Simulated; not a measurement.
# Simulated STM of Al(511), part 3 of 4

Wanted: filled- and empty-state images of Al(511).

Plane-wave DFT, PBE, built-in PAW (the session's first sound run).

So far, work function, upper face (eV): step 2 (relaxation) 4.16; step 3 (band densities for the images) 4.16.

## Step 4: Another functional: hamiltonian.xc = "rpbe"

This step: plane-wave DFT, RPBE, built-in PAW; Tersoff-Hamann images, but for the change named below.

The geometry is kept and the functional is RPBE; other changes against the main runs: but for the change named below files.

input.yaml

```yaml
crystal:
  lattice:
    - [2.86378246, 0.0, 0.0]
    - [-1.43189123, 7.44032509, 0.0]
    - [0.0, 0.0, 24.7942286341]
  atoms:
    - { symbol: Al, position: [0.555555555, 0.11111111, 0.3428217157] }
    - { symbol: Al, position: [0.74074074, 0.48148148, 0.3742573726] }
    - { symbol: Al, position: [0.925925925, 0.85185185, 0.4056930294] }
    - { symbol: Al, position: [0.1074698041, 0.2177934432, 0.4387797812] }
    - { symbol: Al, position: [0.2884195651, 0.5835807123, 0.4678334005] }
    - { symbol: Al, position: [0.4700372454, 0.948078149, 0.5024889384] }
    - { symbol: Al, position: [0.6503983687, 0.3090579842, 0.5329907746] }
    - { symbol: Al, position: [0.8306601279, 0.6743934134, 0.5611674374] }
    - { symbol: Al, position: [0.0148467583, 0.0474383383, 0.6003921519] }
    - { symbol: Al, position: [0.1987741197, 0.4115101914, 0.6268715491] }
    - { symbol: Al, position: [0.3780063616, 0.7737361336, 0.6544876959] }
kpoints:
  mp_grid: { grid: [22, 8, 1] }
hamiltonian:
  xc: rpbe
scf:
  occupations: { method: fermi_dirac, width: 0.05 }
  convergence: { dr2_threshold: 1.0e-09 }
  n_extra_bands: 23
efield:
  axis: 3
  dipole_correction: true
  ramp_position: 0.97
  ramp_width: 0.06
output:
  band_densities: [{ e_range: [-1.0, 0] }, { e_range: [0, 1.0] }]
  write_potential: true
  write_density: true
  volumetric_format: npy
```

Run with:

```sh
dft run input.yaml --threads 2 --pin off --max-ram 3072MiB --backend cpu --events-out ev --progress --plain --runs-dir out
```

Numbers of over 12 decimals in the logs are rounded to 6 here.

The program printed:

```text
[...]
Crystal: 11 atoms, lattice volume = 528.302 Å³
Basis set: ecut = 420 eV, 10339 PW (Γ)
Bands: 40, of which v1, the nominal top of the filled ones, is band 17 counted from 1 (16 counted from 0)
Symmetry: 1 space group operations
[...]
k-points: 90 of 176 (time reversal used)
[...]
SCF iter   1: F=—  HF=-5942.461001 eV  |F-HF|=—  |Δ(HF+E_count)|=         —  Δρ=1.51e-3  dr2=2.57e-2  ethr=1.77e-3  p=-0.001 e·Å  D=-1.72e-4 V/Å  ΔV_dip=0.00 eV  dr2_dipole=7.93e-4  V_vac-E_F(+/−)=3.99/3.99 eV  ⟨swp⟩=8.3  Hψ=20497  notcnv=0  defer=872
[...]
SCF iter   8: F=-5942.455481 eV  HF=-5942.455481 eV  |F-HF|=1.16e-10  |Δ(HF+E_count)|=   1.95e-9  Δρ=8.65e-8  dr2=6.83e-11  ethr=3.03e-12  p=-0.001 e·Å  D=-1.79e-4 V/Å  ΔV_dip=0.00 eV  dr2_dipole=4.12e-15  V_vac-E_F(+/−)=4.10/4.09 eV  ⟨swp⟩=21.5  Hψ=25569  notcnv=0
SCF 1 converged in 8 iterations: F = -5942.455481 eV  dr2 = 6.83e-11
[...]
SCF converged after 8 iterations
Free energy (F): -5942.455481 eV
[...]
Internal energy: -5942.414142 eV  (E = F + TS)
E sigma→0 (E₀):  -5942.434811 eV
Entropy (-TS):   -0.041338 eV (-3.758 meV/atom)
Fermi energy:    0.130688 eV
Dipole field:    D = -0.000179 V/Å  (p = -0.000522 e·Å, saw-weighted, corrected)
Work function:   Φ+ = 4.0977 eV   Φ− = 4.0933 eV
[...]
--- Band table (eV; the first three rows and the last of 90) ---
  k-point 0: bands = [... 13 lower, -1.0365, -0.1868, -0.1494, 0.0725, 0.8401, 1.2427, 1.8894, 1.9311, ... 19 higher]
  k-point 1: bands = [... 13 lower, -1.2582, -1.0440, -0.2312, 0.2742, 1.1206, 1.6316, 1.6488, 2.2127, ... 19 higher]
  k-point 2: bands = [... 13 lower, -1.5480, -1.1794, -0.5021, 0.2371, 0.7491, 1.6169, 2.3662, 2.4385, ... 19 higher]
  k-point 89: bands = [... 13 lower, -1.6260, -0.7395, -0.5074, -0.3304, -0.2915, 0.5866, 0.8243, 1.1906, ... 19 higher]
--- Band densities, each state counted as filled ---
  window                                       electrons  max residual (eV)  cut levels
  e_range: [-1, 0]                              4.715909             1.0e-5           0
  e_range: [0, 1]                               5.204545             5.0e-4           0
```

The job ended after 43 s (2 threads of AMD EPYC 9R45, shared host; peak memory 2.3 GiB; 86 s of CPU time).

Numbers from this step:

| Quantity | Value |
| --- | --- |
| energy at zero smearing | -5942.4348 eV |
| work function, upper face | 4.098 eV |
| dipole along the normal | -5.22e-4 e·Å |
| decay constant at -1 V | 1.193 Å⁻¹ |
| decay constant at +1 V | 1.064 Å⁻¹ |

Tip height over the top atom over a1 and a2. Constant current at the density 1.534e-04 e/Å^3, sample bias -1 V.

Ten even steps from '_' (2.23 Å) to '@' (3.38 Å):
```
++++++****************************++++++
########################################
%%%%%%%%%%%%%%%%%%%%%%%%%%%%%%%%%%%%%%%%
%%%%%%@@@@@@@@@@@@@@@@@@@@@@@@%%%%%%%%%%
@@@@@@@@@@@@@@@@@@@@@@@@@@@@@@@@@@@@@@@@
@@@@@@@@@@@@@@@@@@@@@@@@@@@@@@@@@@@@@@@@
@@@@@@@@@@@@@@@@@@@@@@@@@@@@@@@@@@@@@@@@
@@@@@@@@@@@@@@@@@@@@@@@@@@@@@@@@@@@@@@@@
%%@@@@@@@@@@@@@@@@@@@@@@@@%%%%%%%%%%%%%%
%%%%%%%%%%%%%%%%%%%%%%%%%%%%%%%%%%%%%%%%
########################################
******############**********************
++++**************++++++++++++++++++++++
++++++++++++++++++++====================
==========================--------======
================------------------------
----------------------------------------
------------------::::::::::::::::::----
::::::::::::::::::::::::::::::::::::::::
::::::::::::::........................::
..................______________........
________________________________________
________________________________________
________________________________________
........................................
::::::::::----------------------::::::::
================++++++++++==============
```
Columns: a1 from 0 to 0.95; rows upwards: a2 from 0 to 0.963.

Tip height over the top atom over a1 and a2. Constant current at the density 3.378e-04 e/Å^3, sample bias +1 V.

Ten even steps from '_' (2.30 Å) to '@' (3.43 Å):
```
##%%%%%%%%%%%%%%%%%%%%%%%%%%%%%%%%%%%%##
%%%%%%%%%%@@@@@@@@@@@@@@@@@@%%%%%%%%%%%%
@@@@@@@@@@@@@@@@@@@@@@@@@@@@@@@@@@@@@@@@
@@@@@@@@@@@@@@@@@@@@@@@@@@@@@@@@@@@@@@@@
@@@@@@@@@@@@@@@@@@@@@@@@@@@@@@@@@@@@@@@@
@@@@@@@@@@@@@@@@@@@@@@@@@@@@@@@@@@@@@@@@
%%%%@@@@@@@@@@@@@@@@@@@@@@@@%%%%%%%%%%%%
%%%%%%%%%%%%%%%%%%%%%%%%%%%%%%%%######%%
##############################********##
++************************++++++++++++++
====++++++++++++++++==========----======
--------========--------::::::::::::::--
::::::::------::::::::::..............::
..::::::::::::::::........________......
....::::::::::..........__________......
........................__________......
......................____________......
..................__________________....
..............__________________________
________________________________________
________________________________________
__....__________________________________
........................................
::::::::::----------------------------::
========================================
++++++++++++********************++++++++
########################################
```
Columns: a1 from 0 to 0.95; rows upwards: a2 from 0 to 0.963.

The work function comes to 4.10 eV, -0.06 eV from the first level.

## Step 5: Another functional: hamiltonian.xc = "r2scan"

This step: plane-wave DFT, r2SCAN, built-in PAW; Tersoff-Hamann images, but for the change named below.

The geometry is kept and the functional is r2SCAN; other changes against the main runs: but for the change named below files and cutoff 420 → 500.

input.yaml, as its differences from that of step 4:

```diff
@@ -20,3 +20,3 @@
 hamiltonian:
-  xc: rpbe
+  xc: r2scan
 scf:
```

The program printed:

```text
[...]
Crystal: 11 atoms, lattice volume = 528.302 Å³
Basis set: ecut = 500 eV, 13457 PW (Γ), exchange–correlation on 96×240×768 points (64 copies of the dense FFT grid, shifted against one another)
Bands: 40, of which v1, the nominal top of the filled ones, is band 17 counted from 1 (16 counted from 0)
Symmetry: 1 space group operations
[...]
k-points: 90 of 176 (time reversal used)
[...]
SCF iter   1: F=—  HF=-5941.329724 eV  |F-HF|=—  |Δ(HF+E_count)|=         —  Δρ=2.19e-3  dr2=4.18e-2  dr2_τ=3.59e-2  ethr=1.77e-3  p=-0.001 e·Å  D=-1.72e-4 V/Å  ΔV_dip=0.00 eV  dr2_dipole=7.23e-4  V_vac-E_F(+/−)=4.07/4.06 eV  ⟨swp⟩=8.2  Hψ=20621  notcnv=0  defer=880
[...]
SCF iter   9: F=-5941.398063 eV  HF=-5941.398063 eV  |F-HF|=2.91e-11  |Δ(HF+E_count)|=  1.49e-10  Δρ=3.38e-8  dr2=6.85e-12  dr2_τ=3.25e-14  ethr=1.00e-12  p=-0.000 e·Å  D=-6.06e-5 V/Å  ΔV_dip=0.00 eV  dr2_dipole=9.17e-14  V_vac-E_F(+/−)=4.24/4.24 eV  ⟨swp⟩=3.4  Hψ=10621  notcnv=0
SCF 1 converged in 9 iterations: F = -5941.398063 eV  dr2 = 6.85e-12
[...]
WARN: The input density's exchange-correlation potential varies sharply where the density is thin. Do not read a vacuum level from v_tot or v_xc, or from such a field of the output density. On a cell that repeats whose density bears no net charge and no dipole along the vacuum's axis use v_es (v_loc + v_h of the components); under efield.dipole_correction with no amplitude use v_es + v_field, which holds any external [...]
SCF converged after 9 iterations
an eigenvalue changed by more than its tolerance at an iteration that met the thresholds in force, so the SCF went on 1 time: the last check found none over its tolerance
Free energy (F): -5941.398063 eV
[...]
Internal energy: -5941.358016 eV  (E = F + TS)
E sigma→0 (E₀):  -5941.378039 eV
Entropy (-TS):   -0.040048 eV (-3.641 meV/atom)
Fermi energy:    0.012143 eV
Dipole field:    D = -0.000060 V/Å  (p = -0.000176 e·Å, saw-weighted, corrected)
Work function:   Φ+ = 4.2395 eV   Φ− = 4.2380 eV
[...]
--- Band table (eV; the first three rows and the last of 90) ---
  k-point 0: bands = [... 13 lower, -1.2531, -0.3191, -0.2781, -0.0451, 0.7492, 1.1923, 1.9220, 1.9696, ... 19 higher]
  k-point 1: bands = [... 13 lower, -1.4512, -1.2560, -0.3733, 0.1658, 1.0655, 1.6181, 1.6347, 2.2631, ... 19 higher]
  k-point 2: bands = [... 13 lower, -1.7677, -1.4087, -0.6604, 0.1347, 0.6820, 1.5914, 2.4215, 2.4719, ... 19 higher]
  k-point 89: bands = [... 13 lower, -1.8382, -0.9111, -0.6411, -0.4420, -0.3934, 0.5119, 0.7917, 1.1240, ... 19 higher]
--- Band densities, each state counted as filled ---
  window                                       electrons  max residual (eV)  cut levels
  e_range: [-1, 0]                              4.556818             1.6e-6           0
  e_range: [0, 1]                               4.715909             3.3e-4           0
```

Elapsed: 91 s, on 2 threads; peak memory 2.9 GiB.

This step gave:

```yaml
energy_at_zero_smearing: -5941.3780 eV
work_function_upper_face: 4.239 eV
dipole_along_the_normal: -1.76e-4 e·Å
decay_constant_at_minus_1_v: 1.249 Å⁻¹
decay_constant_at_plus_1_v: 1.119 Å⁻¹
```

Tip height over the top atom over a1 and a2. Constant current at the density 1.401e-04 e/Å^3, sample bias -1 V.

Ten even steps from '_' (2.26 Å) to '@' (3.37 Å), each cell a mean:
```
++++****************************************++++
######################%%########################
%%%%%%%%%%%%%%%%%%@@@@@@%%%%%%%%%%%%%%%%%%%%%%%%
@@@@@@@@@@@@@@@@@@@@@@@@@@@@@@@@@@@@@@@@@@@@@@@@
@@@@@@@@@@@@@@@@@@@@@@@@@@@@@@@@@@@@@@@@@@@@@@@@
@@@@@@@@@@@@@@@@@@@@@@@@@@@@@@@@@@@@@@@@@@@@@@@@
@@@@@@@@@@@@@@@@@@@@@@@@@@@@@@@@@@@@@@@@%%@@@@@@
%%%%%%%%%%%%@@@@@@@@%%%%%%%%%%%%%%%%%%%%%%%%%%%%
##########%%%%%%%%##############################
************************************************
++++++++++++++++++++++++++++++++++++++++++++++++
==================================--============
--================------------------------------
----------------------------::::::::::::--------
::::::::::::::::::::::::::::::::::::::::::::::::
::::::::::::::::::..........................::::
......................________________..........
________________________________________________
________________________________________________
________________________________________________
......::::::::::::::::::::::::::::::::::::::::..
--------==================================------
```
Columns: a1 from 0 to 0.958; rows upwards: a2 from 0 to 0.967.

Tip height over the top atom over a1 and a2. Constant current at the density 2.768e-04 e/Å^3, sample bias +1 V.

Ten even steps from '0' (2.33 Å) to '9' (3.40 Å), each cell a mean:
```
888888888888888888888888
888889999999999999888888
999999999999999999999999
999999999999999999999999
999999999999999999999999
888999999999999888888888
778888888888888777777777
666777777777766666666666
455555555555554444444444
333344444433333222222223
222233333222221111111112
122222222211111100011111
111222211111111000001111
111111111111100000000111
111111111100000000000011
001111000000000000000000
000000000000000000000000
000000000000000000000000
111111111111111111111111
333333333333333333333333
555555555555555555555555
666666666666666666666666
```
Columns: a1 from 0 to 0.958; rows upwards: a2 from 0 to 0.967.

The work function comes to 4.24 eV, +0.08 eV from the first level.

(Continued in part 4 of 4.)

[Logs are printed without paths, hosts, clocks, repeated set-up lines and the standing remarks that a program may print on its own settings, such as how far it seeks lower states.]

[Hosts, paths, dates, database ids (printed as entryN), source tags and the programs' standing remarks are cut or masked in the printed files.]
